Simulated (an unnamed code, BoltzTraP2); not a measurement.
# Strain and the band edges of CsKF2 (invented, CuAu-ordered zincblende type)

Wanted: volume and shear deformation potentials of CsKF2 (invented, CuAu-ordered zincblende type), with elastic constants from the same runs. The cell was relaxed beforehand at this level; its volume lies 3.3 % under that of the starting entry.

Main program and level: unnamed code; DFT PBE, scalar-relativistic, plane waves, PAW.

### 1. The structure

It takes space group P-4m2 (No. 115, tetragonal). Conventional cell: a = 4.448 Å, b = 4.448 Å, c = 6.297 Å, α = 90.00°, β = 90.00°, γ = 90.00°. Nearest to K lie 4 F at 2.61 Å. Cs has 4 F at 2.85 Å nearest. Nearest to F lie 2 K at 2.61 Å and 2 Cs at 2.85 Å. Farther neighbours and most contacts between anions are not listed.

### 2. Tight relaxation

The runs that follow take small differences, which need a base closer to rest than an ordinary relaxation gives.

input.yaml

```yaml
crystal:
  lattice:
    - [4.4476447792, 0.0, 0.0]
    - [0.0, 4.4476447792, 0.0]
    - [0.0, 0.0, 6.2966908614]
  atoms:
    - { symbol: K, position: [0.0, 0.0, 0.0] }
    - { symbol: Cs, position: [0.5, 0.5, 0.5] }
    - { symbol: F, position: [0.0, 0.5, 0.2180778821] }
    - { symbol: F, position: [0.5, 0.0, 0.7819221179] }
kpoints:
  mp_grid: { grid: [6, 6, 4] }
hamiltonian:
  xc: pbe
scf:
  occupations: { method: fixed }
output:
  forces: true
  stress: true
  eigenvalues: true
relax:
  adjacent_minimum: "off"
  f_tol: 0.001
  max_steps: 60
  cell: { stress_tol: 0.01 }
```

Run with:

```bash
$ dft run input.yaml --threads 2 --pin off --max-ram 5120MiB --backend cpu --events-out ev --progress --plain --runs-dir out
```

Numbers of over 12 decimals in the logs are rounded to 6 here.

The log of the run:

```text
Engine: dft, aarch64-unknown-linux-gnu
Pseudopotentials: kind: paw
Pseudopotential: K, paw, valence charge 9, recommended cutoff 420 eV (normal), K.paw
Pseudopotential: Cs, paw, valence charge 9, recommended cutoff 420 eV (normal), Cs.paw
Pseudopotential: F, paw, valence charge 7, recommended cutoff 420 eV (normal), F.paw
Functional definition: PBE
  parameter kappa = 0.804
[...]
F+E_penalty+E_count = -8830.12825462 eV   max|allowed force component| = 4.071e-4 eV/Å   (the final SCF, on the basis selected at the relaxed cell)
  cell:  # Å, volume = 124.4948 Å³
    - [4.446686, 0.0, 0]
    - [0.0, 4.446686, 0.0]
    - [0, 0.0, 6.296197]
  atoms:
    - { symbol: K, position: [0, 0.0, 0] }
    - { symbol: Cs, position: [0.5, 0.5, 0.5] }
    - { symbol: F, position: [0, 0.5, 0.218079] }
    - { symbol: F, position: [0.5, 0.0, 0.781921] }
[key lines of the parts left out:]
SCF converged after 6 iterations
Free energy (F): -8830.128255 eV
Fermi energy:    0.383862 eV
P = ⅓ Tr σ = -0.0006 GPa (-0.006 kbar)
```

Run time: 12 s. Hardware: 2 threads of Arm Neoverse V2, shared host; peak memory 0.37 GiB; 23 s of CPU time.

Little changed from the start: no atom moved by 0.005 Å and no cell edge by 0.1 %.

Numbers from this step:

| Quantity | Value |
| --- | --- |
| free energy | -8830.1283 eV |
| pressure | -6.16e-4 GPa |
| energy per atom | -2207.5321 eV |
| volume per atom | 31.12 Å³ |
| VBM k | -0.5, -0.5, 0 |
| CBM k | 0, 0, 0 |
| gap on the ground-state mesh | 4.545 eV |
| direct gap on the ground-state mesh | 4.788 eV |

### 3. Effective masses

The curvature is taken from levels at small steps around each extremum, in 13 directions and at two step lengths.

input.yaml

```yaml
crystal:
  lattice:
    - [4.4466862271, 0.0, 0.0]
    - [0.0, 4.4466862271, 0.0]
    - [0.0, 0.0, 6.2961968927]
  atoms:
    - { symbol: K, position: [0.0, 0.0, 0.0] }
    - { symbol: Cs, position: [0.5, 0.5, 0.5] }
    - { symbol: F, position: [0.0, 0.5, 0.2180786511] }
    - { symbol: F, position: [0.5, 0.0, 0.7819213489] }
kpoints:
  mp_grid: { grid: [6, 6, 4] }
hamiltonian:
  xc: pbe
scf:
  occupations: { method: gaussian, width: 0.01 }
  n_extra_bands: 10
output:
  eigenvalues: true
  eigenstates:
    kpoints:
      - [0.0, 0.0, 0.0]
      - [0.005661697, 0.0, 0.0]
      - [0.0, 0.005661697, 0.0]
      - [0.0, 0.0, 0.008016567]
      - [0.004003424, 0.004003424, 0.0]
      - [0.004003424, -0.004003424, 0.0]
      - [0.004003424, 0.0, 0.005668569]
      - [0.004003424, 0.0, -0.005668569]
      [... 98 more points cut here ...]
checkpoint:
  read: start.run
  write: ck
  compress: false
  write_wavefunctions: false
  write_every: 100000
```

The log of the run:

```text
Warning: checkpoint.read: basis.xc_grid differs: saved 2, current 1 (points along each axis for each point of the dense box; where the key is left out runs that use forces, runs that use the stress, dielectric runs by a finite field, finite-displacement phonons, runs of phonons.displacement_patterns under a GGA or a meta-GGA, phonons by method: dfpt, dielectric runs by the response, runs on support functions, runs on [...]
[...]
--- Band table (eV; the first three rows and the last of 30) ---
  k-point 0: bands = [... 12 lower, -0.1589, -0.1153, 0.1414, 0.1414, 4.9284, 7.1993, 7.3473, 10.3674, ... 6 higher]
  k-point 1: bands = [... 12 lower, -0.1345, -0.1345, 0.1153, 0.1153, 5.2901, 7.0716, 7.5663, 9.4956, ... 6 higher]
  k-point 2: bands = [... 12 lower, -0.1039, -0.1039, 0.0822, 0.0822, 5.8961, 6.6448, 8.1625, 8.4492, ... 6 higher]
  k-point 29: bands = [... 12 lower, -0.0808, 0.1518, 0.1518, 0.2447, 6.7164, 7.5706, 7.5706, 8.7606, ... 6 higher]
[key lines of the parts left out:]
SCF converged after 3 iterations
Free energy (F): -8830.128488 eV
Fermi energy:    2.656088 eV
```

The job ended after 17 s (2 threads; peak memory 0.43 GiB; 35 s of CPU time).

Numbers from this step:

* free energy: -8830.1285 eV
* gap: 4.545 eV
* direct gap on the ground-state mesh: 4.787 eV
* least direct gap at the extrema: 4.787 eV

Principal masses from central differences at 0.008 and 0.03 1/Å; none where several bands meet, where no mass tensor could be fitted or where the gap at the point is too small for a parabola. Band extrema:

| band | point | k1 | k2 | k3 | valleys in the zone | degeneracy | E - E_VBM (eV) | direct gap there (eV) | m1 (m_e) | m2 (m_e) | m3 (m_e) | DOS mass of one valley (m_e) | conductivity mass (m_e) | non-parabolicity (1/eV) |
| --- | --- | --- | --- | --- | --- | --- | --- | --- | --- | --- | --- | --- | --- | --- |
| conduction | Γ | 0 | 0 | 0 | 1 | 1 | 4.545 | 4.787 | 0.543 | 0.543 | 0.611 | 0.565 | 0.564 | - |
| valence | M | -0.5 | -0.5 | 0 | 1 | 1 | 0 | 6.182 | 4 | 4.31 | 4.31 | 4.2 | 4.2 | - |

The refined gap is 4.545 eV, within a few meV of the value on the ground-state mesh. Spin–orbit coupling is left out, and with these heavy atoms it can move the edges and change the masses.

### 4. Strained cell: uniform, +0.5 %

Uniform scaling of the cell gives the volume potentials and the stiffness against it.

The cell differs from the one that the last finished run ended in (a 4.447 → 4.469 Å, b 4.447 → 4.469 Å, c 6.296 → 6.328 Å).

input.yaml

```yaml
crystal:
  lattice:
    - [4.4689196583, 0.0, 0.0]
    - [0.0, 4.4689196583, 0.0]
    - [0.0, 0.0, 6.3276778771]
  atoms:
    - { symbol: K, position: [0.0, 0.0, 0.0] }
    - { symbol: Cs, position: [0.5, 0.5, 0.5] }
    - { symbol: F, position: [0.0, 0.5, 0.2180786511] }
    - { symbol: F, position: [0.5, 0.0, 0.7819213489] }
kpoints:
  mp_grid: { grid: [4, 4, 4] }
hamiltonian:
  xc: pbe
scf:
  occupations: { method: gaussian, width: 0.01 }
  n_extra_bands: 7
output:
  forces: true
  stress: true
  eigenvalues: true
  eigenstates: { kpoints: [[0.0, 0.0, 0.0], [0.5, 0.5, 0.0]] }
  write_potential: true
  volumetric_format: npy
relax:
  adjacent_minimum: "off"
  f_tol: 0.002
  max_steps: 30
```

The log of the run:

```text
[...]
k-point 17: bands = [... 12 lower, -0.1498, 0.0724, 0.0724, 0.1598, 6.6206, 7.4535, 7.4535, 8.6346, ... 3 higher]
--- Relaxed structure (3 steps of the walk, 2 accepted, 0 SCFs on fresh bases) ---
  F+E_penalty+E_count = -8830.12693166 eV   max|allowed force component| = 4.209e-6 eV/Å
  atoms:
    - { symbol: K, position: [0, 0.0, 0.0] }
    - { symbol: Cs, position: [0.5, 0.5, 0.5] }
    - { symbol: F, position: [0, 0.5, 0.218458] }
    - { symbol: F, position: [0.5, 0.0, 0.781542] }
[key lines of the parts left out:]
SCF converged after 5 iterations
Free energy (F): -8830.126932 eV
Fermi energy:    2.554663 eV
P = ⅓ Tr σ = -0.2471 GPa (-2.471 kbar)
```

Run time: 8.1 s. Hardware: 2 threads; peak memory 0.36 GiB.

No atom moved by 0.005 Å in the relaxation.

A gap read on the k-mesh alone can miss the band edges.

From the run's Fermi level; bands 1 to 16 are filled. Levels at the listed points:

| k1 | k2 | k3 | band 14 (eV) | band 15 (eV) | band 16 (eV) | band 17 (eV) | band 18 (eV) | band 19 (eV) |
| --- | --- | --- | --- | --- | --- | --- | --- | --- |
| 0 | 0 | 0 | -2.738 | -2.493 | -2.493 | 2.259 | 4.537 | 4.683 |
| 0.5 | 0.5 | 0 | -2.501 | -2.501 | -2.259 | 3.915 | 4.992 | 4.992 |

The pressure is -0.25 GPa.

### 5. Strained cell: uniform, -0.5 %

The same strain reversed: the difference of the two runs gives the linear term.

The cell differs from the one that the last finished run ended in (a 4.469 → 4.424 Å, b 4.469 → 4.424 Å, c 6.328 → 6.265 Å).

Edit input.yaml of step 4 so:

```diff
@@ -2,5 +2,5 @@
   lattice:
-    - [4.4689196583, 0.0, 0.0]
-    - [0.0, 4.4689196583, 0.0]
-    - [0.0, 0.0, 6.3276778771]
+    - [4.424452796, 0.0, 0.0]
+    - [0.0, 4.424452796, 0.0]
+    - [0.0, 0.0, 6.2647159082]
   atoms:
```

The log of the run:

```text
[...]
Crystal: 4 atoms, lattice volume = 122.637 Å³
Basis set: ecut = 420 eV, 2429 PW (Γ), exchange–correlation on 60×60×90 points (8 copies of the dense FFT grid, shifted against one another)
Bands: 23, of which v1, the nominal top of the filled ones, is band 16 counted from 1 (15 counted from 0)
Symmetry: 8 space group operations
[...]
k-point 17: bands = [... 12 lower, -0.0099, 0.2335, 0.2335, 0.3321, 6.8134, 7.6943, 7.6943, 8.8899, ... 3 higher]
--- Relaxed structure (3 steps of the walk, 2 accepted, 0 SCFs on fresh bases) ---
  F+E_penalty+E_count = -8830.12688110 eV   max|allowed force component| = 4.647e-5 eV/Å
  atoms:
    - { symbol: K, position: [0, 0.0, 0.0] }
    - { symbol: Cs, position: [0.5, 0.5, 0.5] }
    - { symbol: F, position: [0, 0.5, 0.217659] }
    - { symbol: F, position: [0.5, 0.0, 0.782341] }
[key lines of the parts left out:]
SCF converged after 5 iterations
Free energy (F): -8830.126881 eV
Fermi energy:    2.761296 eV
P = ⅓ Tr σ = 0.2662 GPa (2.662 kbar)
```

It took 8 s on 2 threads; peak memory 0.35 GiB; 16 s of CPU time.

No atom moved by 0.005 Å in the relaxation.

From the run's Fermi level; bands 1 to 16 are filled. Levels at the listed points:

| k1 | k2 | k3 | band 14 (eV) | band 15 (eV) | band 16 (eV) | band 17 (eV) | band 18 (eV) | band 19 (eV) |
| --- | --- | --- | --- | --- | --- | --- | --- | --- |
| 0 | 0 | 0 | -2.806 | -2.538 | -2.538 | 2.286 | 4.548 | 4.7 |
| 0.5 | 0.5 | 0 | -2.547 | -2.547 | -2.286 | 3.901 | 5.026 | 5.026 |

The pressure is 0.27 GPa.

### 6. Strained cell: along x, +0.5 %

A stretch along x gives the potentials and stresses for that axis.

The cell differs from the one that the last finished run ended in (a 4.424 → 4.469 Å, b 4.424 → 4.447 Å, c 6.265 → 6.296 Å).

Edit input.yaml of step 5 so:

```diff
@@ -2,5 +2,5 @@
   lattice:
-    - [4.424452796, 0.0, 0.0]
-    - [0.0, 4.424452796, 0.0]
-    - [0.0, 0.0, 6.2647159082]
+    - [4.4689196583, 0.0, 0.0]
+    - [0.0, 4.4466862271, 0.0]
+    - [0.0, 0.0, 6.2961968927]
   atoms:
```

The log of the run:

```text
[...]
Crystal: 4 atoms, lattice volume = 125.117 Å³
Basis set: ecut = 420 eV, 2477 PW (Γ), exchange–correlation on 60×60×90 points (8 copies of the dense FFT grid, shifted against one another)
Bands: 23, of which v1, the nominal top of the filled ones, is band 16 counted from 1 (15 counted from 0)
Symmetry: 4 space group operations
[...]
k-point 26: bands = [... 12 lower, -0.1029, 0.1247, 0.1274, 0.2156, 6.6872, 7.5301, 7.5328, 8.7209, ... 3 higher]
--- Relaxed structure (4 steps of the walk, 4 accepted, 0 SCFs on fresh bases) ---
  F+E_penalty+E_count = -8830.12809487 eV   max|allowed force component| = 8.488e-5 eV/Å
  atoms:
    - { symbol: K, position: [0.0, 0.0, -0.000425293] }
    - { symbol: Cs, position: [0.5, 0.5, 0.499437] }
    - { symbol: F, position: [0.0, 0.5, 0.218584] }
    - { symbol: F, position: [0.5, 0.0, 0.782405] }
[key lines of the parts left out:]
SCF converged after 5 iterations
Free energy (F): -8830.128095 eV
Fermi energy:    2.622094 eV
P = ⅓ Tr σ = -0.0853 GPa (-0.853 kbar)
```

The job ended after 15 s (2 threads; peak memory 0.37 GiB).

No atom moved by 0.005 Å in the relaxation.

From the run's Fermi level; bands 1 to 16 are filled. Levels at the listed points:

| k1 | k2 | k3 | band 14 (eV) | band 15 (eV) | band 16 (eV) | band 17 (eV) | band 18 (eV) | band 19 (eV) |
| --- | --- | --- | --- | --- | --- | --- | --- | --- |
| 0 | 0 | 0 | -2.76 | -2.507 | -2.507 | 2.268 | 4.545 | 4.692 |
| 0.5 | 0.5 | 0 | -2.516 | -2.515 | -2.268 | 3.912 | 4.999 | 5.007 |

### 7. Strained cell: along x, -0.5 %

The same strain reversed: the difference of the two runs gives the linear term.

The cell differs from the one that the last finished run ended in (a 4.469 → 4.424 Å).

Edit input.yaml of step 6 so:

```diff
@@ -2,3 +2,3 @@
   lattice:
-    - [4.4689196583, 0.0, 0.0]
+    - [4.424452796, 0.0, 0.0]
     - [0.0, 4.4466862271, 0.0]
```

The log of the run:

```text
[...]
Crystal: 4 atoms, lattice volume = 123.872 Å³
Basis set: ecut = 420 eV, 2461 PW (Γ), exchange–correlation on 60×60×90 points (8 copies of the dense FFT grid, shifted against one another)
Bands: 23, of which v1, the nominal top of the filled ones, is band 16 counted from 1 (15 counted from 0)
Symmetry: 4 space group operations
[...]
k-point 26: bands = [... 12 lower, -0.0580, 0.1770, 0.1793, 0.2740, 6.7449, 7.6132, 7.6159, 8.8020, ... 3 higher]
--- Relaxed structure (5 steps of the walk, 5 accepted, 0 SCFs on fresh bases) ---
  F+E_penalty+E_count = -8830.12811464 eV   max|allowed force component| = 4.145e-4 eV/Å
  atoms:
    - { symbol: K, position: [0.0, 0.0, 0.000449474] }
    - { symbol: Cs, position: [0.5, 0.5, 0.500558] }
    - { symbol: F, position: [0.0, 0.5, 0.217505] }
    - { symbol: F, position: [0.5, 0.0, 0.781488] }
[key lines of the parts left out:]
SCF converged after 3 iterations
Free energy (F): -8830.128115 eV
Fermi energy:    2.691522 eV
P = ⅓ Tr σ = 0.0863 GPa (0.863 kbar)
```

Run time: 18 s. Hardware: 2 threads; peak memory 0.38 GiB; 36 s of CPU time.

No atom moved by 0.005 Å in the relaxation.

From the run's Fermi level; bands 1 to 16 are filled. Levels at the listed points:

| k1 | k2 | k3 | band 14 (eV) | band 15 (eV) | band 16 (eV) | band 17 (eV) | band 18 (eV) | band 19 (eV) |
| --- | --- | --- | --- | --- | --- | --- | --- | --- |
| 0 | 0 | 0 | -2.783 | -2.523 | -2.523 | 2.277 | 4.54 | 4.691 |
| 0.5 | 0.5 | 0 | -2.533 | -2.532 | -2.277 | 3.905 | 5.011 | 5.019 |

(Part 1 of 2 ends here.)

[Launcher and loader lines and one remark on files are left out of these logs.]

[Logs are printed without paths, hosts, clocks, repeated set-up lines and the standing remarks that a program may print on its own settings, such as how far it seeks lower states.]

[Hosts, paths, dates, database ids (printed as entryN), source tags and the programs' standing remarks are cut or masked in the printed files.]
